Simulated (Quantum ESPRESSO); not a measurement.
# 2H-MoSSe, 2 layers, AA' stacking, stepped through the field along the normal, part 2 of 4

Aim: how the results for 2H-MoSSe, 2 layers, AA' stacking change with the field along the normal.

Quantum ESPRESSO 7.5; plane-wave DFT, PBE, GBRV ultrasoft pseudopotentials.

So far. Step 2 (Relaxing cell and ions of the reference):  The last row is no step: it is a fresh SCF in the final cell with a new plane-wave basis, +0 meV from the row before.

**3. Ground state, 0 V/Å**

The self-consistent run of this member.

Level of this step: plane-wave DFT, PBE, GBRV ultrasoft pseudopotentials (Quantum ESPRESSO 7.5).

m0.scf.in

```
&control
  prefix = 'm0.scf'
  outdir = './out'
  pseudo_dir = './pseudo'
  calculation = 'scf'
  tprnfor = .true.
  tefield = .true.
  dipfield = .true.
/
&system
  ibrav = 0
  nat = 6
  ntyp = 3
  ecutwfc = 40
  ecutrho = 200
  occupations = 'smearing'
  smearing = 'fd'
  degauss = 0.002
  edir = 3
  emaxpos = 0.97
  eopreg = 0.04
  eamp = 0.0
  nbnd = 32
/
&electrons
  conv_thr = 1e-09
  mixing_beta = 0.4
  electron_maxstep = 120
  mixing_mode = 'plain'
/
ATOMIC_SPECIES
  Se  78.9710  se_pbe_v1.uspp.F.UPF
  Mo  95.9500  mo_pbe_v1.uspp.F.UPF
  S   32.0600  s_pbe_v1.4.uspp.F.UPF
CELL_PARAMETERS angstrom
  3.21630640700000 0.00000000000000 0.00000000000000
  -1.60815320300000 2.78540305400000 0.00000000000000
  0.00000000000000 0.00000000000000 26.98614275600000
ATOMIC_POSITIONS crystal
  Se  0.333333333300 0.666666666700 0.324020197200
  Mo  0.000000000000 0.000000000000 0.387343434600
  S   0.333333333300 0.666666666700 0.444095586300
  Se  0.000000000000 0.000000000000 0.556469625100
  Mo  0.333333333300 0.666666666700 0.619791850600
  S   0.000000000000 0.000000000000 0.676571693700
K_POINTS automatic
  12 12 1 0 0 0
```

Run with:

```console
OMP_NUM_THREADS=1 mpirun -n 4 pw.x -nk 4 -in m0.scf.in > m0.scf.out
```

The log of the run:

```text
[banner, memory and clock lines left out]
Program PWSCF v.7.5 starts
[citation notice left out]

[...]
bravais-lattice index     =            0
     lattice parameter (alat)  =       6.0779  a.u.
     unit-cell volume          =    1631.4842 (a.u.)^3
     number of atoms/cell      =            6
     number of atomic types    =            3
     number of electrons       =        52.00
     number of Kohn-Sham states=           32
     kinetic-energy cutoff     =      40.0000  Ry
     charge density cutoff     =     200.0000  Ry
     scf convergence threshold =      1.0E-09
     mixing beta               =       0.4000
     number of iterations used =            8  plain     mixing
     Exchange-correlation=  SLA  PW   PBX  PBC
                           (   1   4   3   4   0   0   0)

[...]
PseudoPot. # 1 for Se read from file:
     ./pseudo/se_pbe_v1.uspp.F.UPF
     Pseudo is Ultrasoft + core correction, Zval =  6.0
     Generated by new atomic code, or converted to UPF format
     Using radial grid of  877 points,  6 beta functions with:
                l(1) =   0
                l(2) =   0
                l(3) =   1
                l(4) =   1
                l(5) =   2
                l(6) =   2
     Q(r) pseudized with  8 coefficients,  rinner =    1.300   1.300   1.300
                                                       1.300   1.300

     PseudoPot. # 2 for Mo read from file:
     ./pseudo/mo_pbe_v1.uspp.F.UPF
     Pseudo is Ultrasoft + core correction, Zval = 14.0
     Generated by new atomic code, or converted to UPF format
     Using radial grid of  889 points,  6 beta functions with:
                l(1) =   0
                l(2) =   0
                l(3) =   1
                l(4) =   1
                l(5) =   2
                l(6) =   2
     Q(r) pseudized with  6 coefficients,  rinner =    1.000   1.000   1.000
                                                       1.000   1.000

     PseudoPot. # 3 for S  read from file:
     ./pseudo/s_pbe_v1.4.uspp.F.UPF
     Pseudo is Ultrasoft + core correction, Zval =  6.0
     Generated by new atomic code, or converted to UPF format
     Using radial grid of  907 points,  6 beta functions with:
                l(1) =   0
                l(2) =   0
                l(3) =   1
                l(4) =   1
                l(5) =   2
                l(6) =   2
     Q(r) pseudized with  8 coefficients,  rinner =    1.300   1.300   1.300
                                                       1.300   1.300

     atomic species   valence    mass     pseudopotential
     Se                6.00    78.97100     Se( 1.00)
     Mo               14.00    95.95000     Mo( 1.00)
     S                 6.00    32.06000     S ( 1.00)

     No symmetry found

[...]
number of k points=    74  Fermi-Dirac smearing, width (Ry)=  0.0020
[...]
Dense  grid:    78091 G-vectors     FFT dimensions: (  27,  27, 240)

     Smooth grid:    55837 G-vectors     FFT dimensions: (  25,  25, 216)

     Initial potential from superposition of free atoms

     starting charge      51.9977, renormalised to      52.0000

     negative rho (up, down):  3.183E-03 0.000E+00

     Adding external electric field

     Computed dipole along edir(3) :
        Dipole               -0.0001 Ry au,         -0.0001 Debye
        Dipole field         -0.0000 Ry au,

        Potential amp.        0.0000 Ry
        Total length         48.9566 bohr

     Starting wfcs are   42 randomized atomic wfcs

     per-process dynamical memory:   121.3 Mb

     Self-consistent Calculation

     iteration #  1     ecut=    40.00 Ry     beta= 0.40
     Davidson diagonalization with overlap
     ethr =  1.00E-02,  avg # of iterations =  2.0

     Threshold (ethr) on eigenvalues was too large:
     Diagonalizing with lowered threshold

     Davidson diagonalization with overlap
     ethr =  7.16E-04,  avg # of iterations =  1.3

     negative rho (up, down):  3.249E-03 0.000E+00

     Adding external electric field

     Computed dipole along edir(3) :
        Dipole               -0.8791 Ry au,         -2.2344 Debye
        Dipole field         -0.0068 Ry au,

        Potential amp.        0.6630 Ry
        Total length         48.9566 bohr

     total energy              =    -414.26997005 Ry
     estimated scf accuracy    <       0.40631576 Ry

     iteration #  2     ecut=    40.00 Ry     beta= 0.40
[...]
negative rho (up, down):  2.143E-03 0.000E+00

[...]
Dipole                0.0356 Ry au,          0.0906 Debye
[...]
total energy              =    -412.65170330 Ry
     estimated scf accuracy    <      97.42299293 Ry

     iteration #  3     ecut=    40.00 Ry     beta= 0.40
[...]
negative rho (up, down):  2.011E-03 0.000E+00

[...]
Dipole                0.1245 Ry au,          0.3165 Debye
[...]
total energy              =    -414.33303053 Ry
     estimated scf accuracy    <       0.70450502 Ry

     iteration #  4     ecut=    40.00 Ry     beta= 0.40
[...]
negative rho (up, down):  1.960E-03 0.000E+00

[...]
Dipole                0.0377 Ry au,          0.0958 Debye
[...]
total energy              =    -414.41176824 Ry
     estimated scf accuracy    <       0.08360787 Ry

     iteration #  5     ecut=    40.00 Ry     beta= 0.40
[...]
negative rho (up, down):  1.952E-03 0.000E+00

[...]
Dipole                0.0623 Ry au,          0.1584 Debye
[...]
total energy              =    -414.41403117 Ry
     estimated scf accuracy    <       0.10866100 Ry

     iteration #  6     ecut=    40.00 Ry     beta= 0.40
[...]
negative rho (up, down):  1.969E-03 0.000E+00

[...]
Dipole                0.0744 Ry au,          0.1892 Debye
[...]
total energy              =    -414.41943459 Ry
     estimated scf accuracy    <       0.03435734 Ry

[...]
iteration # 17     ecut=    40.00 Ry     beta= 0.40
[...]
negative rho (up, down):  3.259E-03 0.000E+00

[...]
Dipole               -0.1315 Ry au,         -0.3344 Debye
[...]
total energy              =    -414.41718925 Ry
     estimated scf accuracy    <       0.00000005 Ry

     iteration # 18     ecut=    40.00 Ry     beta= 0.40
[...]
negative rho (up, down):  3.261E-03 0.000E+00

[...]
Dipole               -0.1316 Ry au,         -0.3345 Debye
[...]
total energy              =    -414.41718927 Ry
     estimated scf accuracy    <          3.5E-09 Ry

     iteration # 19     ecut=    40.00 Ry     beta= 0.40
[...]
negative rho (up, down):  3.262E-03 0.000E+00

[...]
Dipole               -0.1316 Ry au,         -0.3346 Debye
[...]
total energy              =    -414.41718927 Ry
     estimated scf accuracy    <          2.3E-09 Ry

     iteration # 20     ecut=    40.00 Ry     beta= 0.40
[...]
negative rho (up, down):  3.262E-03 0.000E+00

[...]
Dipole               -0.1315 Ry au,         -0.3344 Debye
[...]
End of self-consistent calculation

          k = 0.0000 0.0000 0.0000 (  6907 PWs)   bands (ev):

   -59.2592 -58.6131 -33.4184 -33.1989 -33.1989 -32.7709 -32.5527 -32.5527
   -12.7670 -12.1450 -11.4643 -10.7824  -4.1650  -3.2778  -0.8838  -0.8838
    -0.7214  -0.2239  -0.2239   0.4027   0.4081   0.4081   1.0564   1.0564
     1.7254   2.3390   4.4184   4.4184   4.7768   4.7768   5.0907   5.0907

          k = 0.0000 0.0962 0.0000 (  6949 PWs)   bands (ev):

   -59.2570 -58.6109 -33.4138 -33.2218 -33.2041 -32.7663 -32.5755 -32.5579
   -12.6651 -12.0456 -11.4106 -10.7326  -4.0465  -3.1619  -1.1910  -0.8346
    -0.8057  -0.4612  -0.1439   0.1101   0.2713   0.5064   0.9179   1.0385
     1.7548   2.2274   4.2607   4.4092   4.4912   4.7246   4.9187   5.0554

[...]
the Fermi energy is     2.7589 ev

!    total energy              =    -414.41718927 Ry
     estimated scf accuracy    <          2.1E-10 Ry
     smearing contrib. (-TS)   =      -0.00000000 Ry
     internal energy E=F+TS    =    -414.41718927 Ry

     The total energy is F=E-TS. E is the sum of the following terms:
     one-electron contribution =   -3073.29921744 Ry
     hartree contribution      =    1543.08222070 Ry
     xc contribution           =    -115.18271314 Ry
     ewald contribution        =    1230.98238733 Ry
     electric field correction =       0.00013329 Ry

     convergence has been achieved in  20 iterations

     negative rho (up, down):  3.262E-03 0.000E+00

     Forces acting on atoms (cartesian axes, Ry/au):

     atom    1 type  1   force =    -0.00000001    0.00000002   -0.00478775
     atom    2 type  2   force =     0.00000001   -0.00000001   -0.00261809
     atom    3 type  3   force =     0.00000000    0.00000004    0.00037368
     atom    4 type  1   force =    -0.00000002   -0.00000000    0.00041187
     atom    5 type  2   force =    -0.00000002   -0.00000002    0.00201277
     atom    6 type  3   force =     0.00000004   -0.00000002    0.00460752

     Total force =     0.007441     Total SCF correction =     0.000076

[...]
```

Elapsed: 3.1 min, on 4 MPI ranks of Arm Neoverse V1, shared host; peak memory 0.84 GiB.

Numbers from this step:

| Item | Value |
| --- | --- |
| free energy | -5638.4331 eV |
| Fermi energy | 2.759 eV |
| dipole along the normal | -0.06962 e·Å |
| valence top, on the run's zero | 2.339 eV |
| conduction bottom, on the run's zero | 3.227 eV |
| gap by band count | 0.8879 eV |

**4. Electrostatic potential, 0 V/Å**

plot_num = 11 writes the bare and Hartree potential, from which vacuum levels or, in a crystal, the mean potential are read.

m0.pot.in

```
&inputpp
  prefix = 'm0.scf'
  outdir = './out'
  filplot = 'm0.pot.dat'
  plot_num = 11
/
```

Run with:

```console
OMP_NUM_THREADS=1 mpirun -n 4 pp.x -in m0.pot.in > m0.pot.out
```

The log of the run:

```text
[banner, memory and clock lines left out]
Program POST-PROC v.7.5 starts

          URL

     ./out/m0.scf.save/

     IMPORTANT: XC functional enforced from input :
     Exchange-correlation= PBE
                           (   1   4   3   4   0   0   0)
     Any further DFT definition will be discarded
     Please, verify this is what you really want

     negative rho (up, down):  3.262E-03 0.000E+00

     Adding external electric field

     Computed dipole along edir(3) :
        Dipole               -0.1315 Ry au,         -0.3344 Debye
        Dipole field         -0.0010 Ry au,

        Potential amp.        0.0992 Ry
        Total length         48.9566 bohr

     Calling punch_plot, plot_num =  11

     Adding external electric field

     Computed dipole along edir(3) :
        Dipole               -0.1315 Ry au,         -0.3344 Debye
        Dipole field         -0.0010 Ry au,

        Potential amp.        0.0992 Ry
        Total length         48.9566 bohr

     Writing data to file  m0.pot.dat
     Message from routine chdens:
     namelist plot not found or invalid, exiting
```

Wall time 1.2 s (4 MPI ranks); peak memory 0.1 GiB.

Numbers from this step:

```
slope of the potential above                                          : 3.36e-5 eV/Å
upper vacuum line continued to the top atoms, over the valence top    : 5.869 eV
slope of the potential below                                          : -3.21e-5 eV/Å
lower vacuum line continued to the bottom atoms, over the valence top : 4.463 eV
vacuum level at the upper face over the valence top of the mesh       : 5.869 eV
vacuum level at the lower face over the valence top of the mesh       : 4.463 eV
```

The potential energy, planar mean oscillates, so the rows of the table below give means over windows of 1 Å about each position, cut where the curve ends. Its maxima inside the range that stand out by 2 % of the span (Å: eV): 9.6: -5.56, 11.4: -6.76, 13.5: 4.16, 15.9: -4.99, 17.5: -6.12, 26.0: 5.87. Its minima: 8.8: -18.0, 10.5: -27.1, 11.9: -13.6, 15.1: -17.3, 16.8: -26.4, 18.2: -13.0.

Electrostatic potential energy of an electron, with the sawtooth; zero at the highest filled level of the SCF mesh. Potential energy, planar mean against z; means over each step:

```csv
z (Å),"potential energy, planar mean (eV)"
0,4.56
1,4.46
2,4.46
3,4.46
4,4.46
5,4.46
6,4.44
7,4.02
8,-3.46
9,-13.3
10,-15.9
11,-14.5
12,-10.8
13,1.99
14,1.14
15,-13.7
16,-10.3
17,-18.8
18,-9.97
19,-0.486
20,5.55
21,5.85
22,5.87
23,5.87
24,5.87
25,5.87
26,5.80
```

(Part 2 of 4 ends here.)

[Logs are printed without paths, hosts, clocks, repeated set-up lines and the standing remarks that a program may print on its own settings, such as how far it seeks lower states.]

[Hosts, paths, dates, database ids (printed as entryN), source tags and the programs' standing remarks are cut or masked in the printed files.]

[Maps of the electrostatic potential energy from the unnamed code leave out the sawtooth potential of an applied field or a dipole correction, so their vacuum need not be flat; planar profiles and work functions include it.]
